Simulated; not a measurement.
# N on Na(100): change of the work function, part 2 of 6

Aim: the work function of Na(100) at several coverages of N (bridge site), and the dipole that each adsorbate carries.

Plane-wave DFT, PBEsol, built-in PAW (the session's first sound run).

So far, work function, upper face (eV): step 2 (the clean slab) 2.60.

## Step 3: Adsorbate added, k-mesh 3×3×1, coverage 0.111 ML

System of this step: Na45N (N/Na(100)). The cell holds 46 atoms: 45 Na and 1 N. Cell: a = 12.690 Å, b = 12.690 Å, c = 27.151 Å, α = 90.0°, β = 90.0°, γ = 90.0°. Vacuum lies along c.

The clean slab as it ended is repeated in the plane and the adsorbate is set on one face; the cell's size fixes the coverage, and the k-mesh shrinks with it to keep the sampling density about even. Adsorbate and upper layers relax, since the dipole depends on the height.

Input file input.yaml:

```yaml
crystal:
  lattice:
    - [12.69, 0.0, 0.0]
    - [0.0, 12.69, 0.0]
    - [0.0, 0.0, 27.1513898024]
  atoms:
    - { symbol: Na, position: [0.0, 0.0, 0.3314747446] }
    - { symbol: Na, position: [0.1666666667, 0.1666666667, 0.4093713096] }
    - { symbol: Na, position: [0.0, 0.0, 0.4818313153] }
    - { symbol: Na, position: [0.1666666667, 0.1666666667, 0.5546642111] }
    - { symbol: Na, position: [0.0, 0.0, 0.6291376799] }
    - { symbol: Na, position: [0.0, 0.3333333333, 0.3314747446] }
    - { symbol: Na, position: [0.1666666667, 0.5, 0.4093713096] }
    - { symbol: Na, position: [0.0, 0.3333333333, 0.4818313153] }
    - { symbol: Na, position: [0.1666666667, 0.5, 0.5546642111] }
    - { symbol: Na, position: [0.0, 0.3333333333, 0.6291376799] }
    - { symbol: Na, position: [0.0, 0.6666666667, 0.3314747446] }
    - { symbol: Na, position: [0.1666666667, 0.8333333333, 0.4093713096] }
    - { symbol: Na, position: [0.0, 0.6666666667, 0.4818313153] }
    - { symbol: Na, position: [0.1666666667, 0.8333333333, 0.5546642111] }
    - { symbol: Na, position: [0.0, 0.6666666667, 0.6291376799] }
    - { symbol: Na, position: [0.3333333333, 0.0, 0.3314747446] }
    - { symbol: Na, position: [0.5, 0.1666666667, 0.4093713096] }
    - { symbol: Na, position: [0.3333333333, 0.0, 0.4818313153] }
    - { symbol: Na, position: [0.5, 0.1666666667, 0.5546642111] }
    - { symbol: Na, position: [0.3333333333, 0.0, 0.6291376799] }
    - { symbol: Na, position: [0.3333333333, 0.3333333333, 0.3314747446] }
    - { symbol: Na, position: [0.5, 0.5, 0.4093713096] }
    - { symbol: Na, position: [0.3333333333, 0.3333333333, 0.4818313153] }
    - { symbol: Na, position: [0.5, 0.5, 0.5546642111] }
    - { symbol: Na, position: [0.3333333333, 0.3333333333, 0.6291376799] }
    - { symbol: Na, position: [0.3333333333, 0.6666666667, 0.3314747446] }
    - { symbol: Na, position: [0.5, 0.8333333333, 0.4093713096] }
    - { symbol: Na, position: [0.3333333333, 0.6666666667, 0.4818313153] }
    - { symbol: Na, position: [0.5, 0.8333333333, 0.5546642111] }
    - { symbol: Na, position: [0.3333333333, 0.6666666667, 0.6291376799] }
    - { symbol: Na, position: [0.6666666667, 0.0, 0.3314747446] }
    - { symbol: Na, position: [0.8333333333, 0.1666666667, 0.4093713096] }
    - { symbol: Na, position: [0.6666666667, 0.0, 0.4818313153] }
    - { symbol: Na, position: [0.8333333333, 0.1666666667, 0.5546642111] }
    - { symbol: Na, position: [0.6666666667, 0.0, 0.6291376799] }
    - { symbol: Na, position: [0.6666666667, 0.3333333333, 0.3314747446] }
    - { symbol: Na, position: [0.8333333333, 0.5, 0.4093713096] }
    - { symbol: Na, position: [0.6666666667, 0.3333333333, 0.4818313153] }
    - { symbol: Na, position: [0.8333333333, 0.5, 0.5546642111] }
    - { symbol: Na, position: [0.6666666667, 0.3333333333, 0.6291376799] }
    - { symbol: Na, position: [0.6666666667, 0.6666666667, 0.3314747446] }
    - { symbol: Na, position: [0.8333333333, 0.8333333333, 0.4093713096] }
    - { symbol: Na, position: [0.6666666667, 0.6666666667, 0.4818313153] }
    - { symbol: Na, position: [0.8333333333, 0.8333333333, 0.5546642111] }
    - { symbol: Na, position: [0.6666666667, 0.6666666667, 0.6291376799] }
    - { symbol: "N", position: [0.1666666667, 0.0, 0.6685252554] }
kpoints:
  mp_grid: { grid: [3, 3, 1] }
hamiltonian:
  xc: pbesol
scf:
  occupations: { method: fermi_dirac, width: 0.1 }
  convergence: { dr2_threshold: 1.0e-08 }
efield:
  axis: 3
  dipole_correction: true
  ramp_position: 0.97
  ramp_width: 0.06
relax:
  f_tol: 0.02
  max_steps: 60
  constraints:
    - { sites: [0, 1, 5, 6, 10, 11, 15, 16, 20, 21, 25, 26, 30, 31, 35, 36, 40, 41] }
output:
  bader: true
  write_potential: true
  write_density: true
  volumetric_format: npy
```

Command:

```
$ dft run input.yaml --threads 8 --pin off --max-ram 12288MiB --backend cpu --events-out ev --progress --plain --runs-dir out
```

Numbers of over 12 decimals in the logs are rounded to 6 here.

The program printed:

```text
[...]
Crystal: 46 atoms, lattice volume = 4372.354 Å³
Basis set: ecut = 420 eV, 85431 PW (Γ), exchange–correlation on 180×180×384 points (8 copies of the dense FFT grid, shifted against one another)
Bands: 251, of which v1, the nominal top of the filled ones, is band 205 counted from 1 (204 counted from 0)
Symmetry: 4 space group operations
[...]
k-points: 4 of 9
[...]
SCF iter   1: F=—  HF=-66784.548495 eV  |F-HF|=—  |Δ(HF+E_count)|=         —  Δρ=5.50e-3  dr2=5.68e0  ethr=1.77e-3  p=-0.298 e·Å  D=-1.23e-2 V/Å  ΔV_dip=0.34 eV  dr2_dipole=8.44e-1  V_vac-E_F(+/−)=3.08/2.75 eV  ⟨swp⟩=16.5  Hψ=5944  notcnv=0  defer=3
[...]
SCF iter  10: F=-66784.296862 eV  HF=-66784.296862 eV  |F-HF|=1.34e-8  |Δ(HF+E_count)|=   2.21e-7  Δρ=3.02e-7  dr2=7.68e-9  ethr=2.44e-12  p=-0.371 e·Å  D=-1.54e-2 V/Å  ΔV_dip=0.42 eV  dr2_dipole=5.74e-10  V_vac-E_F(+/−)=3.04/2.62 eV  ⟨swp⟩=9.5  Hψ=4895  notcnv=0
SCF 1 converged in 10 iterations: F = -66784.296862 eV  dr2 = 7.68e-9
[...]
relax step   1: F+E_penalty+E_count = -66784.29686158 eV  Δ(F+E_penalty+E_count) = +0.000e0 eV  max|allowed force component| = 1.131e0 eV/Å  Δτ_max = 0.0000 Å  (10 SCF iters, accepted)
[...]
SCF iter   1: F=—  HF=-66784.657603 eV  |F-HF|=—  |Δ(HF+E_count)|=         —  Δρ=4.47e-3  dr2=2.55e0  ethr=4.46e-4  p=-0.371 e·Å  D=-1.54e-2 V/Å  ΔV_dip=0.42 eV  dr2_dipole=1.26e-1  V_vac-E_F(+/−)=3.07/2.65 eV  ⟨swp⟩=1.0  Hψ=2669  notcnv=0
[...]
eigensolver tolerance schedule calibrated: the retry pair's looser diagonalisation under-reported the residual by θ = 0.28 (0.34/decade); ethr = c·dr2/N_el runs at the constant in force after the calibration composes with the one it found (an armed cap, an earlier calibration), c = 8.8e-3
[...]
SCF iter   2: F=—  HF=-66784.540599 eV  |F-HF|=—  |Δ(HF+E_count)|=   1.17e-1  Δρ=1.47e-3  dr2=2.34e-1  ethr=5.50e-5  p=-0.325 e·Å  D=-1.35e-2 V/Å  ΔV_dip=0.37 eV  dr2_dipole=1.35e-2  V_vac-E_F(+/−)=2.98/2.61 eV  ⟨swp⟩=4.8  Hψ=2518  notcnv=0
[...]
SCF iter   9: F=-66784.555472 eV  HF=-66784.555472 eV  |F-HF|=2.91e-10  |Δ(HF+E_count)|=   1.20e-7  Δρ=2.03e-7  dr2=2.97e-9  ethr=1.00e-12  p=-0.308 e·Å  D=-1.28e-2 V/Å  ΔV_dip=0.35 eV  dr2_dipole=6.65e-11  V_vac-E_F(+/−)=2.97/2.62 eV  ⟨swp⟩=9.5  Hψ=4826  notcnv=0
SCF 2 converged in 9 iterations: F = -66784.555472 eV  dr2 = 2.97e-9
relax step   2: F+E_penalty+E_count = -66784.55547240 eV  Δ(F+E_penalty+E_count) = -2.586e-1 eV  max|allowed force component| = 9.541e-1 eV/Å  Δτ_max = 0.1947 Å  (9 SCF iters, accepted)
[...]
SCF iter   9: F=-66784.802635 eV  HF=-66784.802635 eV  |F-HF|=1.83e-9  |Δ(HF+E_count)|=   2.48e-8  Δρ=1.15e-7  dr2=1.73e-9  ethr=1.00e-12  p=-0.248 e·Å  D=-1.03e-2 V/Å  ΔV_dip=0.28 eV  dr2_dipole=1.04e-10  V_vac-E_F(+/−)=2.90/2.62 eV  ⟨swp⟩=9.0  Hψ=4598  notcnv=0
SCF 3 converged in 9 iterations: F = -66784.802635 eV  dr2 = 1.73e-9
relax step   3: F+E_penalty+E_count = -66784.80263542 eV  Δ(F+E_penalty+E_count) = -2.472e-1 eV  max|allowed force component| = 9.003e-1 eV/Å  Δτ_max = 0.1949 Å  (9 SCF iters, accepted)
[... from here on, the SCF cycles and remarks between the steps are left out ...]
relax step   4: F+E_penalty+E_count = -66785.07783296 eV  Δ(F+E_penalty+E_count) = -2.752e-1 eV  max|allowed force component| = 1.002e0 eV/Å  Δτ_max = 0.1950 Å  (9 SCF iters, accepted)
relax step   5: F+E_penalty+E_count = -66785.40249016 eV  Δ(F+E_penalty+E_count) = -3.247e-1 eV  max|allowed force component| = 1.139e0 eV/Å  Δτ_max = 0.1950 Å  (9 SCF iters, accepted)
relax step   6: F+E_penalty+E_count = -66785.74933295 eV  Δ(F+E_penalty+E_count) = -3.468e-1 eV  max|allowed force component| = 1.127e0 eV/Å  Δτ_max = 0.1950 Å  (9 SCF iters, accepted)
relax step   7: F+E_penalty+E_count = -66786.03467737 eV  Δ(F+E_penalty+E_count) = -2.853e-1 eV  max|allowed force component| = 7.923e-1 eV/Å  Δτ_max = 0.1950 Å  (9 SCF iters, accepted)
relax step   8: F+E_penalty+E_count = -66786.16000453 eV  Δ(F+E_penalty+E_count) = -1.253e-1 eV  max|allowed force component| = 1.460e-1 eV/Å  Δτ_max = 0.1948 Å  (8 SCF iters, accepted)
relax step   9: F+E_penalty+E_count = -66786.24326753 eV  Δ(F+E_penalty+E_count) = -8.326e-2 eV  max|allowed force component| = 1.604e-1 eV/Å  Δτ_max = 0.2000 Å  (8 SCF iters, accepted)
relax step  10: F+E_penalty+E_count = -66786.32127492 eV  Δ(F+E_penalty+E_count) = -7.801e-2 eV  max|allowed force component| = 1.976e-1 eV/Å  Δτ_max = 0.1917 Å  (8 SCF iters, accepted)
relax step  11: F+E_penalty+E_count = -66786.41103395 eV  Δ(F+E_penalty+E_count) = -8.976e-2 eV  max|allowed force component| = 2.369e-1 eV/Å  Δτ_max = 0.1954 Å  (8 SCF iters, accepted)
relax step  12: F+E_penalty+E_count = -66786.53718061 eV  Δ(F+E_penalty+E_count) = -1.261e-1 eV  max|allowed force component| = 3.302e-1 eV/Å  Δτ_max = 0.1958 Å  (8 SCF iters, accepted)
relax step  13: F+E_penalty+E_count = -66786.70918447 eV  Δ(F+E_penalty+E_count) = -1.720e-1 eV  max|allowed force component| = 4.173e-1 eV/Å  Δτ_max = 0.1955 Å  (8 SCF iters, accepted)
relax step  14: F+E_penalty+E_count = -66786.91523154 eV  Δ(F+E_penalty+E_count) = -2.060e-1 eV  max|allowed force component| = 4.230e-1 eV/Å  Δτ_max = 0.1951 Å  (8 SCF iters, accepted)
relax step  15: F+E_penalty+E_count = -66787.08729634 eV  Δ(F+E_penalty+E_count) = -1.721e-1 eV  max|allowed force component| = 1.801e-1 eV/Å  Δτ_max = 0.1949 Å  (9 SCF iters, accepted)
relax step  16: F+E_penalty+E_count = -66787.12773020 eV  Δ(F+E_penalty+E_count) = -4.043e-2 eV  max|allowed force component| = 7.125e-2 eV/Å  Δτ_max = 0.2000 Å  (9 SCF iters, accepted)
SCF iter   1: F=—  HF=-66787.146360 eV  |F-HF|=—  |Δ(HF+E_count)|=         —  Δρ=4.99e-4  dr2=6.46e-2  ethr=1.73e-4  p=0.036 e·Å  D=1.50e-3 V/Å  ΔV_dip=-0.04 eV  dr2_dipole=1.14e-2  V_vac-E_F(+/−)=2.60/2.64 eV  ⟨swp⟩=3.2  Hψ=1717  notcnv=0
[...]
SCF iter   8: F=-66787.136235 eV  HF=-66787.136235 eV  |F-HF|=3.87e-9  |Δ(HF+E_count)|=   3.88e-8  Δρ=1.95e-7  dr2=3.37e-9  ethr=2.44e-12  p=0.035 e·Å  D=1.44e-3 V/Å  ΔV_dip=-0.04 eV  dr2_dipole=1.01e-10  V_vac-E_F(+/−)=2.60/2.64 eV  ⟨swp⟩=8.2  Hψ=5229  notcnv=0
SCF 17 converged in 8 iterations: F = -66787.136235 eV  dr2 = 3.37e-9
relax step  17: F+E_penalty+E_count = -66787.13623494 eV  Δ(F+E_penalty+E_count) = -8.505e-3 eV  max|allowed force component| = 1.409e-2 eV/Å  Δτ_max = 0.0727 Å  (8 SCF iters, accepted)
NSCF: frozen V_eff on 4 k-points
[...]
atom   6  Na    -0.00479833     0.00744035     0.02435417
  atom   7  Na     0.00000000     0.00000000    -0.03577390
  atom   8  Na     0.00254208    -0.00074657     0.00007284
  atom   9  Na     0.00000000     0.00000000     0.00075335
  atom  10  Na     0.00040132    -0.00076463    -0.00219032
  atom  11  Na    -0.00479833    -0.00744035     0.02435417
  atom  12  Na     0.00000000    -0.03204998    -0.05223038
  atom  13  Na     0.00254208     0.00074657     0.00007284
  atom  14  Na     0.00000000    -0.00386335    -0.00303044
  atom  15  Na     0.00040132     0.00076463    -0.00219032
  atom  16  Na    -0.00037357     0.00000000     0.02780827
  atom  17  Na    -0.04790973    -0.04995595     0.01229035
  atom  18  Na     0.00889457     0.00000000     0.00001266
  atom  19  Na    -0.00040203    -0.00097685     0.00183632
  atom  20  Na     0.01408525     0.00000000    -0.00484567
  atom  21  Na     0.00479833     0.00744035     0.02435417
  atom  22  Na     0.01695868     0.00000000    -0.06378062
  atom  23  Na    -0.00254208    -0.00074657     0.00007284
  atom  24  Na    -0.00381752     0.00000000     0.00016892
  atom  25  Na    -0.00040132    -0.00076463    -0.00219032
  atom  26  Na     0.00479833    -0.00744035     0.02435417
  atom  27  Na    -0.04790973     0.04995595     0.01229035
  atom  28  Na    -0.00254208     0.00074657     0.00007284
  atom  29  Na    -0.00040203     0.00097685     0.00183632
  atom  30  Na    -0.00040132     0.00076463    -0.00219032
  atom  31  Na     0.00000000     0.00000000     0.01710613
  atom  32  Na     0.04790973    -0.04995595     0.01229035
  atom  33  Na     0.00000000     0.00000000    -0.00258933
  atom  34  Na     0.00040203    -0.00097685     0.00183632
  atom  35  Na     0.00000000     0.00000000     0.00069395
  atom  36  Na     0.00000000    -0.00761157     0.03350006
  atom  37  Na    -0.01695868     0.00000000    -0.06378062
  atom  38  Na     0.00000000    -0.00017758    -0.00027757
  atom  39  Na     0.00381752     0.00000000     0.00016892
  atom  40  Na     0.00000000    -0.00457878    -0.00113394
  atom  41  Na     0.00000000     0.00761157     0.03350006
  atom  42  Na     0.04790973     0.04995595     0.01229035
  atom  43  Na     0.00000000     0.00017758    -0.00027757
  atom  44  Na     0.00040203     0.00097685     0.00183632
  atom  45  Na     0.00000000     0.00457878    -0.00113394
  atom  46  N      0.00000000     0.00000000     0.00195835
  max |Σ_I F_I| component: 1.54e-5 eV/Å
--- Band table (eV) ---
  k-point 0: bands = [... 201 lower, -1.1542, -1.1365, -1.1302, -1.1113, -1.0157, -0.8254, -0.7343, -0.2335, ... 42 higher]
  k-point 1: bands = [... 201 lower, -1.1798, -1.0604, -1.0406, -0.9658, -0.7205, -0.6965, -0.6086, -0.5398, ... 42 higher]
  k-point 2: bands = [... 201 lower, -1.2072, -1.0351, -1.0302, -0.9343, -0.7269, -0.7053, -0.5972, -0.5898, ... 42 higher]
  k-point 3: bands = [... 201 lower, -1.1931, -1.1599, -1.0722, -0.9699, -0.8837, -0.8033, -0.7272, -0.6116, ... 42 higher]
--- Relaxed structure (17 steps of the walk, 17 accepted, 0 SCFs on fresh bases) ---
  F+E_penalty+E_count = -66787.13623494 eV   max|allowed force component| = 1.409e-2 eV/Å
  atoms:
    - { symbol: Na, position: [1.666665959832375e-11, 0.0, 0.3314747446] }
    - { symbol: Na, position: [0.166667, 0.166667, 0.409371] }
    - { symbol: Na, position: [0.033325, 0.0, 0.498077] }
    - { symbol: Na, position: [0.166667, 0.182287, 0.558270] }
    - { symbol: Na, position: [0.031822, 0.0, 0.617370] }
    - { symbol: Na, position: [1.666665959832375e-11, 0.3333333333, 0.3314747446] }
    - { symbol: Na, position: [0.166667, 0.5, 0.409371] }
    - { symbol: Na, position: [-0.00235601, 0.338069, 0.481648] }
    - { symbol: Na, position: [0.166667, 0.5, 0.556483] }
    - { symbol: Na, position: [-0.010863, 0.345211, 0.632085] }
    - { symbol: Na, position: [1.666665959832375e-11, 0.6666666667, 0.3314747446] }
    - { symbol: Na, position: [0.166667, 0.8333333333, 0.409371] }
    - { symbol: Na, position: [-0.00235601, 0.661931, 0.481648] }
    - { symbol: Na, position: [0.166667, 0.817713, 0.558270] }
    - { symbol: Na, position: [-0.010863, 0.654789, 0.632085] }
    - { symbol: Na, position: [0.333333, 0.0, 0.3314747446] }
    - { symbol: Na, position: [0.500000, 0.166667, 0.409371] }
    - { symbol: Na, position: [0.300009, 0.0, 0.498077] }
    - { symbol: Na, position: [0.504284, 0.170085, 0.555144] }
    - { symbol: Na, position: [0.301511, 0.0, 0.617370] }
    - { symbol: Na, position: [0.333333, 0.3333333333, 0.3314747446] }
    - { symbol: Na, position: [0.500000, 0.5, 0.409371] }
    - { symbol: Na, position: [0.335689, 0.338069, 0.481648] }
    - { symbol: Na, position: [0.507076, 0.5, 0.553149] }
    - { symbol: Na, position: [0.344196, 0.345211, 0.632085] }
    - { symbol: Na, position: [0.333333, 0.6666666667, 0.3314747446] }
    - { symbol: Na, position: [0.500000, 0.8333333333, 0.409371] }
    - { symbol: Na, position: [0.335689, 0.661931, 0.481648] }
    - { symbol: Na, position: [0.504284, 0.829915, 0.555144] }
    - { symbol: Na, position: [0.344196, 0.654789, 0.632085] }
    - { symbol: Na, position: [0.666667, 0.0, 0.3314747446] }
    - { symbol: Na, position: [0.833333, 0.166667, 0.409371] }
    - { symbol: Na, position: [0.666667, 0.0, 0.482478] }
    - { symbol: Na, position: [0.829049, 0.170085, 0.555144] }
    - { symbol: Na, position: [0.666667, 0.0, 0.629541] }
    - { symbol: Na, position: [0.666667, 0.3333333333, 0.3314747446] }
    - { symbol: Na, position: [0.833333, 0.5, 0.409371] }
    - { symbol: Na, position: [0.666667, 0.333003, 0.479558] }
    - { symbol: Na, position: [0.826258, 0.5, 0.553149] }
    - { symbol: Na, position: [0.666667, 0.339090, 0.632325] }
    - { symbol: Na, position: [0.666667, 0.6666666667, 0.3314747446] }
    - { symbol: Na, position: [0.833333, 0.8333333333, 0.409371] }
    - { symbol: Na, position: [0.666667, 0.666997, 0.479558] }
    - { symbol: Na, position: [0.829049, 0.829915, 0.555144] }
    - { symbol: Na, position: [0.666667, 0.660910, 0.632325] }
    - { symbol: N, position: [0.166667, 0.0, 0.559620] }
--- Bader charges: 46 sites ---
  site symbol  charge [e]  shift [e]
     0     Na     -0.1047     0.0000
     1     Na      0.0523     0.0000
     2     Na      0.5933     0.0002
     3     Na      0.5626     0.0002
     4     Na      0.5699     0.0002
     5     Na     -0.1254     0.0000
     6     Na      0.1951     0.0000
     7     Na     -0.0770     0.0000
     8     Na      0.2564     0.0000
     9     Na     -0.2717     0.0000
    10     Na     -0.1253     0.0000
    11     Na      0.0522     0.0000
    12     Na     -0.0770     0.0000
    13     Na      0.5626     0.0002
    14     Na     -0.2718     0.0000
    15     Na     -0.1047     0.0000
    16     Na      0.2270     0.0000
    17     Na      0.5933     0.0002
    18     Na      0.0420     0.0000
    19     Na      0.5699     0.0002
    20     Na     -0.1253     0.0000
    21     Na      0.0052     0.0000
    22     Na     -0.0771     0.0000
    23     Na      0.2071     0.0000
    24     Na     -0.2718     0.0000
    25     Na     -0.1254     0.0000
    26     Na      0.2270     0.0000
    27     Na     -0.0770     0.0000
    28     Na      0.0420     0.0000
    29     Na     -0.2718     0.0000
    30     Na     -0.2259     0.0000
    31     Na      0.2270     0.0000
    32     Na      0.0653     0.0000
    33     Na      0.0420     0.0000
    34     Na     -0.2436     0.0000
    35     Na     -0.1672     0.0000
    36     Na      0.0052     0.0000
    37     Na     -0.1393     0.0000
    38     Na      0.2071     0.0000
    39     Na     -0.0884     0.0000
    40     Na     -0.1672     0.0000
    41     Na      0.2270     0.0000
    42     Na     -0.1393     0.0000
    43     Na      0.0420     0.0000
    44     Na     -0.0884     0.0000
    45      N     -2.2083     0.0010
  estimated error of the sums over rays = 6.0e-4 e
[key lines of the parts left out:]
SCF converged after 8 iterations
Free energy (F): -66787.136235 eV
Fermi energy:    -0.902474 eV
Dipole field:    D = 0.001441 V/Å  (p = 0.034820 e·Å, saw-weighted, corrected)
Work function:   Φ+ = 2.5967 eV   Φ− = 2.6358 eV
```

The job ended after 19 min (8 threads of Arm Neoverse V2, shared host; peak memory 10 GiB).

The steps of the relaxation:

```csv
step,energy less that of the first step (eV),largest force component (eV/Å)
1,0.0000,1.1314
2,-0.2586,0.9541
3,-0.5058,0.9003
4,-0.7810,1.0015
5,-1.1056,1.1388
6,-1.4525,1.1271
7,-1.7378,0.7923
8,-1.8631,0.1460
9,-1.9464,0.1604
10,-2.0244,0.1976
11,-2.1142,0.2369
12,-2.2403,0.3302
13,-2.4123,0.4173
14,-2.6184,0.4230
15,-2.7904,0.1801
16,-2.8309,0.0713
17,-2.8394,0.0141
```

The run keeps the 4 symmetry operations that it works with, so distortions that break them were not tested.

The atoms that moved most (Å):

```csv
atom,dx,dy,dz,length
N46,0.000,0.000,-2.957,2.957
Na3,0.423,0.000,0.441,0.611
Na18,-0.423,0.000,0.441,0.611
Na20,-0.404,0.000,-0.320,0.515
Na5,0.404,0.000,-0.320,0.515
Na4,0.000,0.198,0.098,0.221
Na14,0.000,-0.198,0.098,0.221
Na10,-0.138,0.151,0.080,0.219
```

Numbers from this step:

- energy at zero smearing: -66786.7740 eV
- work function, upper face: 2.597 eV
- work function, lower face: 2.636 eV
- dipole along the normal: 0.03482 e·Å
- step between the vacuum levels: -0.03913 eV

Running mean over 2.115 Å of the planar mean; the ramp of the sawtooth is left out. Electron's electrostatic potential energy less the Fermi level against z:

```csv
z (Å),electron's electrostatic potential energy less the Fermi level (eV)
4,2.63
5,2.62
6,2.56
7,2.21
8,0.436
9,-0.892
10,-0.897
11,-0.878
12,-1.06
13,-0.872
14,-1.27
15,-1.10
16,-1.27
17,-0.915
18,0.247
19,2.12
20,2.50
21,2.58
22,2.59
23,2.60
24,2.60
```

The relaxation took 17 steps and lowered the energy by 2.8 eV; the largest force on the free atoms ends at 0.014 eV/Å.

The covered face has 2.60 eV, -0.01 eV against the clean one; the bare back face has moved by +0.04 eV, a measure of how thin the slab is. The added atoms end 2.0 Å under the highest substrate atom on average, so this is no overlayer any more.

(Part 2 of 6 ends here.)

[Logs are printed without paths, hosts, clocks, repeated set-up lines and the standing remarks that a program may print on its own settings, such as how far it seeks lower states.]

[Hosts, paths, dates, database ids (printed as entryN), source tags and the programs' standing remarks are cut or masked in the printed files.]

[Maps of the electrostatic potential energy from the program leave out the sawtooth potential of an applied field or a dipole correction, so their vacuum need not be flat; planar profiles and work functions include it.]
